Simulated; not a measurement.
# I(V) of Cr(110) / 4.5 Å / 3 layers Fe(110) / 5.5 Å / Cr(110), part 2 of 2

Wanted: I(V), the biased transmission and the potential profile of Cr(110) / 4.5 Å / 3 layers Fe(110) / 5.5 Å / Cr(110).

unnamed code; plane-wave DFT, PBE, PAW files, collinear spin; density and current solved under bias between two reservoirs (Landauer), atoms on ideal sites; PAW set soft_1.

So far. Step 2 (With a voltage probe of 25 meV): The biased cycles converged, and the potential of a lead differs from one period to the next by at most 60 meV, more than the few hundredths of an eV wanted.

## Step 3: Coherent transport alone

The probe is taken away, which leaves coherent transport: elastic scattering and the film's resonances stay, the loss of phase and energy in the film goes, and states bound in the film are filled by rule, by the side they lie on.

m

The input, input.yaml:

```yaml
crystal:
  lattice:
    - [1.44195, -2.0392252463, 0.0]
    - [1.44195, 2.0392252463, 0.0]
    - [0.0, 0.0, 72.868028471]
  atoms:
    - { symbol: Cr, position: [0.0, 0.0, 0.0960640784] }
    - { symbol: Cr, position: [0.5, 0.5, 0.1240492632] }
    - { symbol: Cr, position: [0.0, 0.0, 0.1520344481] }
    - { symbol: Cr, position: [0.5, 0.5, 0.1800196329] }
    - { symbol: Cr, position: [0.0, 0.0, 0.2080048178] }
    - { symbol: Cr, position: [0.5, 0.5, 0.2359900026] }
    - { symbol: Cr, position: [0.0, 0.0, 0.2639751875] }
    - { symbol: Cr, position: [0.5, 0.5, 0.2919603723] }
    - { symbol: Cr, position: [0.0, 0.0, 0.3199455572] }
    - { symbol: Cr, position: [0.5, 0.5, 0.347930742] }
    - { symbol: Cr, position: [0.0, 0.0, 0.3759159269] }
    - { symbol: Cr, position: [0.5, 0.5, 0.4039011117] }
    - { symbol: Fe, position: [0.0, 0.0, 0.4656565907], spin: 3.0 }
    - { symbol: Fe, position: [0.5, 0.5, 0.4931382801], spin: 3.0 }
    - { symbol: Fe, position: [0.0, 0.0, 0.5206199695], spin: 3.0 }
    - { symbol: Cr, position: [0.5, 0.5, 0.5960988883] }
    - { symbol: Cr, position: [0.0, 0.0, 0.6240840731] }
    - { symbol: Cr, position: [0.5, 0.5, 0.652069258] }
    - { symbol: Cr, position: [0.0, 0.0, 0.6800544428] }
    - { symbol: Cr, position: [0.5, 0.5, 0.7080396277] }
    - { symbol: Cr, position: [0.0, 0.0, 0.7360248125] }
    - { symbol: Cr, position: [0.5, 0.5, 0.7640099974] }
    - { symbol: Cr, position: [0.0, 0.0, 0.7919951822] }
    - { symbol: Cr, position: [0.5, 0.5, 0.8199803671] }
    - { symbol: Cr, position: [0.0, 0.0, 0.8479655519] }
    - { symbol: Cr, position: [0.5, 0.5, 0.8759507368] }
    - { symbol: Cr, position: [0.0, 0.0, 0.9039359216] }
magnetization:
  spin_polarized: true
kpoints:
  mp_grid: { grid: [8, 8, 1] }
hamiltonian:
  xc: pbe
  pseudopotentials: { kind: paw, paw: { folder: soft_1 } }
scf:
  occupations: { method: fermi_dirac, width: 0.1 }
  max_iter: 80
output:
  current_voltage:
    leads: [[5, 7], [20, 22]]
    bias: [0.5]
    kmesh: [16, 16]
    de: 0.036
    electrode_ends: [11, 15]
  write_potential: true
  write_density: true
  volumetric_format: npy
```

Command:

```bash
$ dft run input.yaml --threads 4 --pin off --max-ram 15360MiB --backend cpu --events-out ev --progress --plain --runs-dir out
```

Numbers of over 12 decimals in the logs are rounded to 6 here.

What it wrote:

```text
Engine: dft, aarch64-unknown-linux-gnu
Pseudopotentials: kind: paw
Pseudopotential: Cr, paw, valence charge 14, recommended cutoff 420 eV (normal), soft_1/Cr.paw
Pseudopotential: Fe, paw, valence charge 16, recommended cutoff 420 eV (normal), soft_1/Fe.paw
Functional definition: PBE
  parameter kappa = 0.804
  parameter beta = 0.066725
  exchange = pbe_x(kappa = kappa, mu = beta*pi^2/3)
  correlation = pbe_c(beta = beta)
Crystal: 27 atoms, lattice volume = 428.531 Å³
Basis set: ecut = 420 eV, 8301 PW (Γ)
Bands: 236, of which v1, the nominal top of the filled ones, is band 192 counted from 1 (191 counted from 0)
Symmetry: 4 space group operations
Space group: Cmm2 (ITA 35), of the structure as read, at distance tolerance 7.5e-5 Å
Magnetic group: BNS 35.165 (UNI 263), of the structure as read, at distance tolerance 7.5e-5 Å
k-points: 21 of 64
Non-local potential: Cr, projectors of the file, l = 0: 3, l = 1: 2, l = 2: 3, l = 3: 1
Non-local potential: Fe, projectors of the file, l = 0: 3, l = 1: 2, l = 2: 3, l = 3: 1
PAW form: soft (Blöchl's): semilocal exchange-correlation on the pseudo side does not see the compensation charge
PAW one-centre angular grid: Cr, 590 points (default); XC on 64 Gauss nodes
PAW one-centre angular grid: Fe, 590 points (default); XC on 64 Gauss nodes
Starting moments: Σ|m| = 9 μB on 3 of 27 sites
Initial wavefunctions: pseudopotential atomic-orbital guess
Functional: x = pbe(κ = 0.804, μ = 0.219515), c = pbe(β = 0.066725)
SCF iter   1: F=—  HF=-94546.723573 eV  |F-HF|=—  |Δ(HF+E_count)|=         —  Δρ=9.92e-2 (↑9.88e-2 ↓9.92e-2)  dr2=2.09e2  dr2_m=2.51e-1  M=8.078 μB ∫|m|=8.217 μB  β_m=0.30  ethr=3.10e-3  ⟨swp⟩=7.0  Hψ=39268  notcnv=0
Mixer restart at iter 1: flushing history
preconditioner: auto → LDOS  [metal: Δε(μ)=0.010 eV  Ē_g=4.231 eV  σ=0.100 eV  W_gap=0.02  n_scr=82 (ndim 8)  ℏωp=23.2 eV  f_vac=0.203  D(μ)=19.38/eV (n_scr^D=158)]
spin=Collinear: LDOS preconditioning applied to the charge; magnetization (m = ρ↑ − ρ↓) channel mixes plain (no charge-response kernel on spin).
SCF iter   2: F=—  HF=-94502.131646 eV  |F-HF|=—  |Δ(HF+E_count)|=    4.46e1  Δρ=2.67e-2 (↑2.67e-2 ↓2.67e-2)  dr2=1.55e1  dr2_m=8.93e-2  M=8.233 μB ∫|m|=8.373 μB  β_m=0.35  ethr=3.10e-3  ⟨swp⟩=3.4  Hψ=26166  notcnv=0  defer=2
SCF iter   3: F=—  HF=-94500.104913 eV  |F-HF|=—  |Δ(HF+E_count)|=    2.03e0  Δρ=1.17e-2 (↑1.12e-2 ↓1.17e-2)  dr2=1.21e0  dr2_m=2.99e-2  M=8.108 μB ∫|m|=8.305 μB  β_m=0.53  ethr=3.10e-3  ⟨swp⟩=2.6  Hψ=16634  notcnv=0
SCF iter   4: F=—  HF=-94500.521030 eV  |F-HF|=—  |Δ(HF+E_count)|=   4.16e-1  Δρ=6.37e-3 (↑6.37e-3 ↓3.37e-3)  dr2=6.41e-1  dr2_m=2.80e-2  M=8.190 μB ∫|m|=8.430 μB  β_m=0.48  ethr=3.14e-4  ⟨swp⟩=4.8  Hψ=27010  notcnv=0  defer=1
[...]
bias +0 V, iteration  4: dr2 1.04e-4 eV, mean Fermi level 12.8568 eV
bias +0 V, iteration  5: dr2 1.47e-5 eV, mean Fermi level 12.8569 eV
bias +0 V, iteration  6: dr2 1.09e-5 eV, mean Fermi level 12.8570 eV
bias +0 V, iteration  7: dr2 3.71e-6 eV, mean Fermi level 12.8570 eV
bias +0 V, iteration  8: dr2 5.88e-7 eV, mean Fermi level 12.8571 eV
bias +0 V, iteration  9: dr2 3.63e-8 eV, mean Fermi level 12.8570 eV
bias +0.5 V, iteration  1: dr2 9.27e2 eV, mean Fermi level 12.8187 eV
bias +0.5 V, iteration  2: dr2 1.39e2 eV, mean Fermi level 12.8466 eV
bias +0.5 V, iteration  3: dr2 4.51e0 eV, mean Fermi level 12.8252 eV
WARN: the run was ended behind the SCF: a stop after 12 completed iterations under bias. The result of record stands; what else was asked for is given out only as far as it was finished by then, or is formed of that. The run will not end as completed
SCF converged after 36 iterations
Magnetization: 8.0604 μB (196.0302 up, 187.9698 down)
Absolute magnetization: 8.3782 μB (∫|ρ↑−ρ↓|, with the PAW one-centre terms)
Spin contamination: 1.1283 ħ² per cell (⟨S²⟩ above its minimum at these occupations)
Per-site moments (μB) at R_I (Å): [(-2.6842497984099325e-5, 1.030231), (2.296323278454624e-5, 1.030231), (1.8508964574866123e-5, 1.030231), (-3.237048990355046e-5, 1.030231), (3.863829271601474e-5, 1.030231), (-1.494271087937009e-5, 1.030231), (-4.071681119576869e-5, 1.030231), (-0.000161627, 1.030231), (-0.000436152, 1.030231), (0.00180293, 1.030231), (-0.00643321, 1.030231), (0.00657848, 1.030231), (2.732604, 1.017 [...]
Free energy (F): -94500.587751 eV
Harris-Foulkes:  -94500.587751 eV  (|F-HF|=9.97e-9)
Internal energy: -94499.789521 eV  (E = F + TS)
E sigma→0 (E₀):  -94500.188636 eV
Entropy (-TS):   -0.798230 eV (-29.564 meV/atom)
Fermi energy:    12.851997 eV
--- Per-component energies (eV) ---
  E_band       = -6543.972028
  E_kinetic    = 8228.799409
  E_local      = -577983.950288  (includes V_loc(G=0)·N_el)
  E_nonlocal   = 1883.257684
  E_hartree    = 286367.231479
  E_xc         = -3106.346715
  E_vxc        = -3956.945709  (∫ρ·V_xc dr)
  E_paw        = -33390.772908  (= ΣΔE_a)
  E_vpaw       = -7449.613066  (= ΣTr[D̂ρ^β])
  E_aug_tail   = 0.017967  (compensation charges beyond the density's cutoff)
  E_ewald      = 223501.973851
  E_smearing   = -0.798230  (= −TS)
  E_closure    = 0.000000  (closes the sum)
  Σ components = -94500.587751   (vs F -94500.587751, Δ=0.00e0)
--- Band table (eV; the first three rows and the last of 42) ---
  k-point 0 ↑: bands = [... 188 lower, 12.0341, 12.0754, 12.0758, 12.1128, 12.1974, 12.1980, 12.2275, 12.4138, ... 40 higher]
  k-point 1 ↑: bands = [... 188 lower, 11.9571, 11.9681, 12.1430, 12.2333, 12.2542, 12.3042, 12.3068, 12.3311, ... 40 higher]
  k-point 2 ↑: bands = [... 188 lower, 11.6864, 11.7020, 11.7046, 11.8203, 11.8443, 11.8489, 11.8490, 11.8651, ... 40 higher]
  k-point 20 ↓: bands = [... 188 lower, 13.7582, 13.7590, 13.8179, 13.8213, 13.8329, 13.8338, 13.9114, 13.9121, ... 40 higher]
Error: SIGTERM received: cancelled by the caller after 12 completed iterations under bias, in an analysis behind the self-consistent cycle: that cycle's result was reported, and what else the deck asks for behind it is given out only as far as it was finished by then, or is formed of that: a resume of the run directory makes the rest
Name the folder of runs with --runs-dir
```

The job ended after 48 min (4 threads of Arm Neoverse V1, shared host; peak memory 9.7 GiB).

The run was cut off at the time limit after its SCF loop had closed; no result of it is taken.

The program's message: “Error: SIGTERM received: cancelled by the caller after 12 completed iterations under bias, in an analysis behind the self-consistent cycle: that cycle's result was reported, and what else the deck ask …”

## Step 4: Outcome

| Property | Result |
| --- | --- |
| conductance at 0 V, with the probe | 6.3e13 S/m² |
| current density at 0.5 V, with the probe | 2.50e13 A/m² |
| voltage drop at 0.5 V, with the probe | 0.477 V |

In words: With the voltage probe the junction passes 2.5e13 A/m² at 0.5 V and has a conductance of 6.3e13 S/m² at 0 V. With 0.048 G0 per surface cell the junction is in the tunnelling regime. 95.4 % of the bias falls between the cuts in the two leads at 0.5 V, the rest at the reservoirs. The conductance at 0 V is 1.3 times I/V at 0.5 V: with the probe the transmission lists the coherent part alone, so this isn't traced here. The leads' potential fails to repeat by up to 60 meV, more than the few hundredths of an eV wanted. On every other k-point the current differs by up to 6.8 % (at 0.5 V), a sign, though no proof, that the mesh serves. One magnetic start was tried, and the two spins conduct in parallel without mixing. Fe(110) is stretched by 0.61 % in plane to fit Cr(110), at its own atomic volume.

[Logs are printed without paths, hosts, clocks, repeated set-up lines and the standing remarks that a program may print on its own settings, such as how far it seeks lower states.]

[Hosts, paths, dates, database ids (printed as entryN), source tags and the programs' standing remarks are cut or masked in the printed files.]
